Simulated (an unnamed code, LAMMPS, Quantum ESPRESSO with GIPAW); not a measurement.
# 19F and 9Be NMR of a model of fluoroberyllate glass

Wanted: shieldings and quadrupolar couplings for each kind of site. The system is a fluoroberyllate glass of 39 atoms, Be13F26.

### 1. Making the glass

A glass has no crystal structure to start from, so one is made by melting and cooling. A pair potential does this.

13 SiO2 are placed at random in a cube, melted at 3500 K and cooled at 100 K/ps under a pair potential with partial charges, then annealed from 600 K and put through a short minimisation. The parameters are a working set for making starting structures, not a validated force field for this composition.

glass.data

```
glass

39 atoms
2 atom types

0 8.3634 xlo xhi
0 8.3634 ylo yhi
0 8.3634 zlo zhi

Masses

1 28.085 # Si
2 15.999 # O

Atoms # charge

1 1 2.4000 8.1810 0.0676 1.3468
2 1 2.4000 5.7378 2.9959 4.6194
3 1 2.4000 3.6845 7.3812 8.0408
4 1 2.4000 1.1912 0.6999 2.7541
5 1 2.4000 3.9239 6.4142 2.5780
6 1 2.4000 3.6670 1.8809 8.0612
7 1 2.4000 3.6920 6.9555 4.3945
8 1 2.4000 7.7881 4.7590 3.6039
9 1 2.4000 1.8955 1.7621 8.0971
10 1 2.4000 2.1381 6.2956 2.8678
11 1 2.4000 3.4688 5.5172 0.1822
12 1 2.4000 5.6816 3.0082 7.1176
13 1 2.4000 0.2996 6.1976 4.4689
14 2 -1.2000 6.8660 0.0273 5.6603
15 2 -1.2000 7.9490 1.9462 1.4359
16 2 -1.2000 0.3728 3.2699 0.4031
17 2 -1.2000 7.2305 2.4407 3.7718
18 2 -1.2000 2.9207 2.0307 2.3397
19 2 -1.2000 6.6663 8.1233 3.7675
20 2 -1.2000 0.8081 7.9986 4.9573
21 2 -1.2000 8.2000 1.2138 5.8179
22 2 -1.2000 5.8058 0.6647 7.0248
23 2 -1.2000 6.9241 5.8697 2.1785
24 2 -1.2000 2.3033 4.3318 6.4083
[... 12 lines left out ...]
37 2 -1.2000 1.0557 3.8689 2.6660
38 2 -1.2000 4.5176 7.6983 1.4523
39 2 -1.2000 0.0984 3.3316 6.3312
```

in.glass

```
units metal
atom_style charge
boundary p p p
read_data glass.data
pair_style hybrid/overlay coul/dsf 0.25 8.0 pedone 5.5
pair_coeff * * coul/dsf
pair_coeff 1 1 pedone 0 1 1 20 # Si-Si
pair_coeff 1 2 pedone 0.340554 2.0067 2.1 1 # Si-O
pair_coeff 2 2 pedone 0.042395 1.379316 3.618701 22 # O-O
neigh_modify every 1 delay 0 check yes one 4000
minimize 1e-6 1e-6 300 3000
reset_timestep 0
timestep 0.001
velocity all create 3500 4028 mom yes rot yes
thermo_style custom step temp pe press vol density
thermo 5000
fix 1 all nvt temp 3500 3500 0.1
run 20000
unfix 1
timestep 0.002
thermo 1333
dump 1 all custom 3200 quench.dump id type xs ys zs
dump_modify 1 sort id
fix 2 all nvt temp 3500 300 0.1
run 16000
unfix 2
undump 1
thermo 2500
fix 3 all npt temp 600 300 0.1 iso 1.0 1.0 1.0
run 15000
unfix 3
fix 4 all box/relax iso 0.0
minimize 1e-10 1e-8 2000 20000
write_dump all custom final.dump id type xs ys zs modify sort id
```

Command:

```
> lmp -in in.glass -log none -nocite
```

Numbers of over 12 decimals in the logs are rounded to 6 here.

Log:

```text
LAMMPS
  orthogonal box = (0 0 0) to (8.3634 8.3634 8.3634)
  39 atoms
   Step          Temp          E_pair         E_mol          TotEng         Press
         0   0             -255.80326      0             -255.80326      166101.31
       111   0             -683.17889      0             -683.17889     -24090.261
Minimization stats:
  Stopping criterion = linesearch alpha is zero
  Energy initial, next-to-last, final =
     -255.803257598835  -683.178888158178  -683.178888158178
   Step          Temp          PotEng         Press          Volume        Density
         0   3500          -683.17889      7299.4103      584.99022      2.2171517
      5000   3150.1121     -676.29419      6053.9024      584.99022      2.2171517
     10000   2783.7485     -672.45448     -12073.497      584.99022      2.2171517
     15000   3663.4105     -672.65973      24325.481      584.99022      2.2171517
     20000   3539.6592     -670.57068      63633.967      584.99022      2.2171517
   Step          Temp          PotEng         Press          Volume        Density
     20000   3539.6592     -670.57068      63633.967      584.99022      2.2171517
     21328   3412.1957     -672.20169      2126.9267      584.99022      2.2171517
     22661   3356.1004     -675.23091     -30580.284      584.99022      2.2171517
     23994   3914.7111     -677.40563     -4930.5279      584.99022      2.2171517
     25327   2362.7582     -673.35848      781.03016      584.99022      2.2171517
     26660   2156.3733     -681.43471     -15774.334      584.99022      2.2171517
     27993   1916.4373     -679.07126     -53971.986      584.99022      2.2171517
     29326   1584.5276     -681.36151     -53331.43       584.99022      2.2171517
     30659   1299.7159     -683.18809     -61672.051      584.99022      2.2171517
     31992   1241.3676     -685.50455     -50644.657      584.99022      2.2171517
     33325   859.70212     -686.64528     -45810.978      584.99022      2.2171517
     34658   622.86416     -687.38616     -17323.889      584.99022      2.2171517
     35991   266.59719     -690.07935     -47954.352      584.99022      2.2171517
     36000   266.52744     -690.10636     -50952.077      584.99022      2.2171517
   Step          Temp          PotEng         Press          Volume        Density
     36000   266.52744     -690.10636     -50952.077      584.99022      2.2171517
     37500   457.25818     -688.78934     -12500.873      551.3097       2.3526016
     40000   435.44211     -689.209       -9299.242       535.90948      2.4202074
     42500   495.2692      -689.61104     -2384.9961      553.73737      2.3422874
     45000   495.90662     -689.63371     -1390.4279      542.08415      2.3926398
     47500   393.65541     -690.27766      4549.7597      532.0404       2.4378075
     50000   349.88285     -690.61626     -18081.26       553.80247      2.3420121
     51000   286.26625     -690.71881      17809.428      545.07059      2.3795305
WARNING: Energy due to 1 extra global DOFs will be included in minimizer energies
   Step          Temp          PotEng         Press          Volume        Density
     51000   286.26625     -690.71881      17809.428      545.07059      2.3795305
     51016   286.26625     -690.72787      15182.843      545.92817      2.3757926
Minimization stats:
  Stopping criterion = energy tolerance
  Energy initial, next-to-last, final =
     -690.718812954726  -690.727874227801  -690.727874282422
```

After the quench: O replaced by F, Si replaced by Be; the volume is scaled by 0.95.

### 2. Relaxation by DFT

Shieldings move by ppm for hundredths of an ångström, so the atoms must first be relaxed by DFT. Cell and atoms are free.

This step: DFT, PBE, plane waves, PAW, scalar-relativistic, relaxation; PAW set soft_1 (unnamed code).

input.yaml

```yaml
crystal:
  lattice:
    - [8.0343923436, 0.0, 0.0]
    - [0.0, 8.0343923436, 0.0]
    - [0.0, 0.0, 8.0343923436]
  atoms:
    - { symbol: Be, position: [0.14872, 0.145918, 0.622149] }
    - { symbol: Be, position: [0.603597, 0.886931, 0.829577] }
    - { symbol: Be, position: [0.475167, 0.944412, 0.169994] }
    - { symbol: Be, position: [0.322829, 0.663153, 0.708721] }
    - { symbol: Be, position: [0.059476, 0.633264, 0.460115] }
    - { symbol: Be, position: [0.64858, 0.069826, 0.481601] }
    - { symbol: Be, position: [0.133343, 0.980245, 0.985736] }
    - { symbol: Be, position: [0.751045, 0.557106, 0.935775] }
    - { symbol: Be, position: [0.816266, 0.388416, 0.607181] }
    - { symbol: Be, position: [0.998606, 0.968308, 0.320289] }
    - { symbol: Be, position: [0.119407, 0.586409, 0.985837] }
    - { symbol: Be, position: [0.356568, 0.407419, 0.486482] }
    - { symbol: Be, position: [0.447185, 0.550874, 0.172234] }
    - { symbol: F, position: [0.433822, 0.542682, 0.602773] }
    - { symbol: F, position: [0.822372, 0.997073, 0.398021] }
    - { symbol: F, position: [0.429049, 0.786706, 0.798936] }
    - { symbol: F, position: [0.597848, 0.517315, 0.049744] }
    - { symbol: F, position: [0.31444, 0.246201, 0.574721] }
    - { symbol: F, position: [0.265063, 0.538681, 0.106734] }
    - { symbol: F, position: [0.119906, 0.786466, 0.961693] }
    - { symbol: F, position: [0.994044, 0.273814, 0.636575] }
    - { symbol: F, position: [0.52611, 0.028388, 0.332903] }
    - { symbol: F, position: [0.021879, 0.765141, 0.322631] }
    - { symbol: F, position: [0.932582, 0.532321, 0.015357] }
    - { symbol: F, position: [0.011696, 0.030111, 0.13839] }
    - { symbol: F, position: [0.148822, 0.061509, 0.806968] }
    - { symbol: F, position: [0.619972, 0.984978, 0.661963] }
    - { symbol: F, position: [0.178721, 0.484731, 0.425529] }
    - { symbol: F, position: [0.583394, 0.970179, 0.006604] }
    - { symbol: F, position: [0.456984, 0.422578, 0.323016] }
    - { symbol: F, position: [0.730231, 0.742089, 0.870132] }
    - { symbol: F, position: [0.106599, 0.039383, 0.461997] }
    - { symbol: F, position: [0.695588, 0.262552, 0.520147] }
    - { symbol: F, position: [0.296885, 0.003942, 0.111714] }
    - { symbol: F, position: [0.190268, 0.73915, 0.583407] }
    - { symbol: F, position: [0.474633, 0.745777, 0.200917] }
    - { symbol: F, position: [0.893404, 0.54817, 0.516891] }
    - { symbol: F, position: [0.195507, 0.54766, 0.803934] }
    - { symbol: F, position: [0.746596, 0.438243, 0.777113] }
  symmetry: { detect: false }
kpoints:
  mp_grid: { grid: [2, 2, 2] }
scf:
  occupations: { method: fermi_dirac, width: 0.05 }
hamiltonian:
  xc: pbe
  pseudopotentials: { kind: paw, paw: { folder: soft_1 } }
output:
  forces: true
  stress: true
relax:
  f_tol: 0.04
  max_steps: 160
  escape_saddle: false
  cell: { stress_tol: 0.4, fix: [] }
```

Command:

```
> dft run input.yaml --threads 4 --pin off --max-ram 14336MiB --backend cpu --events-out ev --progress --plain --runs-dir out
```

Log:

```text
Engine: dft, aarch64-unknown-linux-gnu
Pseudopotentials: kind: paw
Pseudopotential: Be, paw, valence charge 2, recommended cutoff 420 eV (normal), soft_1/Be.paw
Pseudopotential: F, paw, valence charge 7, recommended cutoff 420 eV (normal), soft_1/F.paw
Functional definition: PBE
  parameter kappa = 0.804
  parameter beta = 0.066725
  exchange = pbe_x(kappa = kappa, mu = beta*pi^2/3)
  correlation = pbe_c(beta = beta)
Crystal: 39 atoms, lattice volume = 518.632 Å³
Basis set: ecut = 420 eV, 10131 PW (Γ), exchange–correlation on 108×108×108 points (8 copies of the dense FFT grid, shifted against one another)
Bands: 143, of which v1, the nominal top of the filled ones, is band 104 counted from 1 (103 counted from 0)
Symmetry: 1 space group operations
k-points: 8
Non-local potential: Be, projectors of the file, l = 0: 2, l = 1: 2, l = 2: 1
Non-local potential: F, projectors of the file, l = 0: 2, l = 1: 2, l = 2: 1
PAW form: soft (Blöchl's): semilocal exchange-correlation on the pseudo side does not see the compensation charge
PAW one-centre angular grid: Be, 110 points (default); XC on 64 Gauss nodes
PAW one-centre angular grid: F, 110 points (default); XC on 64 Gauss nodes
Initial density: superposition of atomic densities (chi_scale 0.1, normalization cell, long waves kept (reshape's long-wave potential 0.05 eV rms))
Initial wavefunctions: pseudopotential atomic-orbital guess
Functional: x = pbe(κ = 0.804, μ = 0.219515), c = pbe(β = 0.066725)
SCF iter   1: F=—  HF=-22281.093554 eV  |F-HF|=—  |Δ(HF+E_count)|=         —  Δρ=7.51e-2  dr2=2.24e1  ethr=3.10e-3  ⟨swp⟩=5.9  Hψ=4673  notcnv=0  defer=123
preconditioner: auto → Resta (q_TF=auto, 2.343 Å⁻¹)  ε∞=2.3  [insulator: Δε(μ)=8.908 eV  Ē_g=20.319 eV  σ=0.050 eV  W_gap=1.00  n_scr=92 (ndim 8)  ℏωp=23.5 eV  f_vac=0.208  D(μ)=0.00/eV (n_scr^D=0)  ε∞_Penn≈2.3]
SCF iter   2: F=—  HF=-22275.206709 eV  |F-HF|=—  |Δ(HF+E_count)|=    5.89e0  Δρ=2.59e-2  dr2=1.84e0  ethr=3.10e-3  ⟨swp⟩=2.6  Hψ=2215  notcnv=0  defer=259
SCF iter   3: F=—  HF=-22275.139601 eV  |F-HF|=—  |Δ(HF+E_count)|=   6.71e-2  Δρ=1.20e-2  dr2=6.32e-1  ethr=8.84e-4  ⟨swp⟩=3.1  Hψ=1352  notcnv=0  defer=259
SCF iter   4: F=—  HF=-22275.190646 eV  |F-HF|=—  |Δ(HF+E_count)|=   5.10e-2  Δρ=1.64e-3  dr2=9.58e-3  ethr=3.04e-4  ⟨swp⟩=3.0  Hψ=1650  notcnv=0  defer=259
SCF iter   5: F=—  HF=-22275.197002 eV  |F-HF|=—  |Δ(HF+E_count)|=   6.36e-3  Δρ=1.48e-3  dr2=6.33e-3  ethr=4.60e-6  ⟨swp⟩=2.0  Hψ=2200  notcnv=0  defer=263
SCF iter   6: F=—  HF=-22275.195350 eV  |F-HF|=—  |Δ(HF+E_count)|=   1.65e-3  Δρ=1.33e-4  dr2=9.70e-5  ethr=3.04e-6  ⟨swp⟩=2.0  Hψ=1689  notcnv=0  defer=263
SCF iter   7: F=—  HF=-22275.196437 eV  |F-HF|=—  |Δ(HF+E_count)|=   1.09e-3  Δρ=5.14e-5  dr2=9.38e-6  ethr=4.66e-8  ⟨swp⟩=2.0  Hψ=1511  notcnv=0  defer=263
SCF iter   8: F=—  HF=-22275.196434 eV  |F-HF|=—  |Δ(HF+E_count)|=   2.86e-6  Δρ=4.08e-5  dr2=4.65e-6  ethr=4.51e-9  ⟨swp⟩=2.0  Hψ=1713  notcnv=0  defer=263
SCF iter   9: F=—  HF=-22275.196432 eV  |F-HF|=—  |Δ(HF+E_count)|=   1.50e-6  Δρ=5.41e-6  dr2=1.18e-7  ethr=2.23e-9  ⟨swp⟩=2.0  Hψ=1674  notcnv=0  defer=263
SCF iter  10: F=-22275.196432 eV  HF=-22275.196432 eV  |F-HF|=5.09e-10  |Δ(HF+E_count)|=   4.15e-8  Δρ=1.29e-6  dr2=6.78e-9  ethr=4.81e-11  ⟨swp⟩=3.0  Hψ=2840  notcnv=0
SCF 1 converged in 10 iterations: F = -22275.196432 eV  dr2 = 6.78e-9
[...]
relax step   1: F+E_penalty+E_count = -22275.19643237 eV  Δ(F+E_penalty+E_count) = +0.000e0 eV  max|allowed force component| = 1.467e0 eV/Å  Δτ_max = 0.0000 Å  P = -1.816 GPa  Ω = 518.632 Å³  (10 SCF iters, dr2 threshold 1.00e-7 eV, accepted)
[...]
SCF converged after 4 iterations
Free energy (F): -22276.702385 eV
Harris-Foulkes:  -22276.702385 eV  (|F-HF|=1.95e-8)
Internal energy: -22276.702385 eV  (E = F + TS)
E sigma→0 (E₀):  -22276.702385 eV
Fermi energy:    1.669639 eV
--- Per-component energies (eV) ---
  E_band       = -1869.549710
  E_kinetic    = 5422.323489
  E_local      = -21026.117038  (includes V_loc(G=0)·N_el)
  E_nonlocal   = 2322.556758
  E_hartree    = 8084.163194
  E_xc         = -2259.413287
  E_vxc        = -2825.528972  (∫ρ·V_xc dr)
  E_paw        = -6108.217483  (= ΣΔE_a)
  E_vpaw       = -1931.127624  (= ΣTr[D̂ρ^β])
  E_aug_tail   = 0.018272  (compensation charges beyond the density's cutoff)
  E_ewald      = -8712.016290
  E_smearing   = -0.000000  (= −TS)
  E_closure    = -0.000000  (closes the sum)
  Σ components = -22276.702385   (vs F -22276.702385, Δ=0.00e0)
--- Forces (eV/Å), atoms counted from 1 ---
  atom   1  Be     0.00423462    -0.00230743     0.00845161
  atom   2  Be    -0.01145655     0.00050341    -0.00271097
  atom   3  Be     0.00051902    -0.00584281    -0.00639061
  atom   4  Be    -0.01019657     0.00218136     0.01653601
  atom   5  Be     0.00870062     0.00113454    -0.00622922
  atom   6  Be     0.00600856    -0.00028717     0.00456922
  atom   7  Be    -0.00284970    -0.00835924    -0.00039664
  atom   8  Be    -0.00727201    -0.00582894    -0.00256009
  atom   9  Be     0.00414653     0.00299856    -0.00447330
  atom  10  Be     0.00545310    -0.00272764    -0.00187946
  atom  11  Be     0.00944220    -0.00100253    -0.00393585
  atom  12  Be     0.00498045     0.01400392    -0.00019779
  atom  13  Be    -0.01135344    -0.00221454     0.00878124
  atom  14  F     -0.01078083    -0.00643233    -0.00384846
[...]
atom  35  F      0.00356284    -0.00169274    -0.00433924
  atom  36  F      0.00601337     0.00081934     0.00227515
  atom  37  F     -0.00441895    -0.01404554     0.01033070
  atom  38  F     -0.00541809    -0.00096902     0.00382881
  atom  39  F     -0.00272816    -0.00240971     0.00014855
  max |Σ_I F_I| component: 1.34e-4 eV/Å
--- Stress (GPa, compression-positive) ---
       -0.053045      -0.175585      -0.019188
       -0.175553      -0.023865       0.084043
       -0.019179       0.084020      -0.168801
  P = ⅓ Tr σ = -0.0819 GPa (-0.819 kbar)
--- Relaxed structure (4 steps of the walk, 4 accepted, 1 SCFs on fresh bases) ---
  F+E_penalty+E_count = -22276.70238538 eV   max|allowed force component| = 1.654e-2 eV/Å   (the final SCF, on the basis selected at the relaxed cell)
  cell:  # Å, volume = 499.7532 Å³
    - [7.977565, -0.263306, -0.013741]
    - [-0.263306, 8.021597, 0.146262]
    - [-0.013741, 0.146262, 7.820667]
  atoms:
    - { symbol: Be, position: [0.139880, 0.158140, 0.634121] }
    - { symbol: Be, position: [0.604696, 0.867066, 0.822813] }
    - { symbol: Be, position: [0.495079, 0.938793, 0.159016] }
    - { symbol: Be, position: [0.302763, 0.662419, 0.709395] }
    - { symbol: Be, position: [0.057110, 0.638251, 0.466281] }
    - { symbol: Be, position: [0.668931, 0.066033, 0.470368] }
    - { symbol: Be, position: [0.150627, 0.979088, 0.999933] }
    - { symbol: Be, position: [0.745543, 0.544744, 0.920401] }
    - { symbol: Be, position: [0.829855, 0.370626, 0.613651] }
    - { symbol: Be, position: [1.000075, 0.964294, 0.329292] }
    - { symbol: Be, position: [0.109867, 0.597907, 0.987339] }
    - { symbol: Be, position: [0.341265, 0.429075, 0.481232] }
    - { symbol: Be, position: [0.447173, 0.560276, 0.166543] }
    - { symbol: F, position: [0.422056, 0.563653, 0.601683] }
    - { symbol: F, position: [0.818957, 0.981031, 0.392002] }
    - { symbol: F, position: [0.417670, 0.784981, 0.814595] }
    - { symbol: F, position: [0.585675, 0.512941, 0.037932] }
    - { symbol: F, position: [0.308669, 0.263283, 0.588658] }
    - { symbol: F, position: [0.256481, 0.549001, 0.109593] }
    - { symbol: F, position: [0.101191, 0.791459, 0.969061] }
    - { symbol: F, position: [0.986813, 0.268395, 0.651984] }
    - { symbol: F, position: [0.532594, 0.039704, 0.326101] }
    - { symbol: F, position: [0.024214, 0.770068, 0.320998] }
    - { symbol: F, position: [0.921513, 0.530021, 0.016894] }
    - { symbol: F, position: [0.028036, 0.039859, 0.141247] }
    - { symbol: F, position: [0.153939, 0.069551, 0.817303] }
    - { symbol: F, position: [0.630223, 0.980037, 0.654683] }
[...]
- { symbol: F, position: [0.169738, 0.745582, 0.594083] }
    - { symbol: F, position: [0.486522, 0.747346, 0.216449] }
    - { symbol: F, position: [0.887523, 0.547878, 0.530068] }
    - { symbol: F, position: [0.183260, 0.535406, 0.817018] }
    - { symbol: F, position: [0.737637, 0.408067, 0.782628] }
```

The job ended after 51 s (4 threads of Arm Neoverse V1, shared host; peak memory 1.8 GiB).

The steps of the relaxation:

```tsv
step	energy less that of the first step (eV)	largest force component (eV/Å)	pressure (GPa)	volume (Å³)
1	0.0000	1.4668	-1.82	518.63
2	-0.9615	1.0183	-1.41	514.30
3	-1.4850	0.1281	-0.25	502.48
4	-1.5088	0.0153	-0.02	499.75
5*	-1.5060	0.0165	-0.08	499.75
```

Relaxation steps marked * repeat the geometry before them on a plane-wave basis chosen anew for their cell, so energy and pressure can jump there.

```tsv
cell as run	before	after	change
a (Å)	8.034	7.982	-0.7 %
b (Å)	8.034	8.027	-0.1 %
c (Å)	8.034	7.822	-2.6 %
α (°)	90.00	87.88	-2.4 %
β (°)	90.00	90.23	+0.3 %
γ (°)	90.00	93.77	+4.2 %
volume (Å³/atom)	13.30	12.81	-3.6 %
```

The atoms that moved most (Å, as changes of fractional coordinates times the final cell):

```tsv
atom	dx	dy	dz	length
F31	0.024	-0.139	-0.284	0.317
F34	0.232	-0.056	-0.183	0.301
F29	0.278	-0.082	-0.070	0.298
F39	-0.064	-0.239	0.039	0.250
Be12	-0.128	0.177	-0.038	0.221
F33	0.129	-0.048	-0.174	0.221
F14	-0.099	0.171	-0.005	0.198
F35	-0.166	0.059	0.085	0.195
```

Final coordinates:

```xyz
39
Lattice="7.9776 -0.2633 -0.0137 -0.2633 8.0216 0.1463 -0.0137 0.1463 7.8207" Properties=species:S:1:pos:R:3 pbc="T T T"
Be    1.0656    1.3245    4.9805
Be    4.5844    6.9164    6.5535
Be    3.7002    7.4235    1.3741
Be    2.2311    5.3377    5.6407
Be    0.2811    5.1730    3.7392
Be    5.3126    0.4224    3.6791
Be    0.9301    7.9604    7.9613
Be    5.7915    4.3080    7.2676
Be    6.5142    2.8443    4.8420
Be    7.7197    7.5200    2.7026
Be    0.7055    4.9117    7.8076
Be    2.6029    3.4224    3.8216
Be    3.4175    4.4009    1.3783
F     3.2103    4.4983    4.7822
F     6.2696    7.7111    3.1980
F     3.1141    6.3060    6.4797
F     4.5367    3.9659    0.3636
F     2.3850    2.1168    4.6380
F     1.9000    4.3524    0.9339
F     0.5855    6.4639    7.6931
F     7.7927    1.9885    5.1246
F     4.2339    0.2259    2.5488
F    -0.0140    6.2178    2.6227
F     7.2116    4.0114    0.1970
F     0.2112    0.3330    1.1101
F     1.1985    0.6369    6.3999
F     4.7606    7.7913    5.2547
F     1.1883    3.9545    3.3619
F     4.6767    7.5478    0.1159
F     3.5079    3.3849    2.5672
F     5.6417    5.7488    6.6191
F     0.8864    0.4304    3.6860
F     5.6014    1.9510    3.9231
F     2.5975   -0.0864    0.6871
F     1.1496    6.0230    4.7528
F     3.6815    5.8985    1.7954
F     6.9287    4.2387    4.2134
F     1.3098    4.3661    6.4654
F     5.7663    3.1936    6.1702
```

[end of part 1 of 3]

[Banner, clock, file and message-heading lines were taken out of the pw.x and gipaw.x logs.]

[Logs are printed without paths, hosts, clocks, repeated set-up lines and the standing remarks that a program may print on its own settings, such as how far it seeks lower states.]

[Hosts, paths, dates, database ids (printed as entryN), source tags and the programs' standing remarks are cut or masked in the printed files.]

[Where a shifted k mesh is named, it is that of the shielding runs; field gradients and relaxations by the unnamed code can have run on the unshifted mesh.]

[This study's Quantum ESPRESSO runs used a patched development version (8.0dev).]
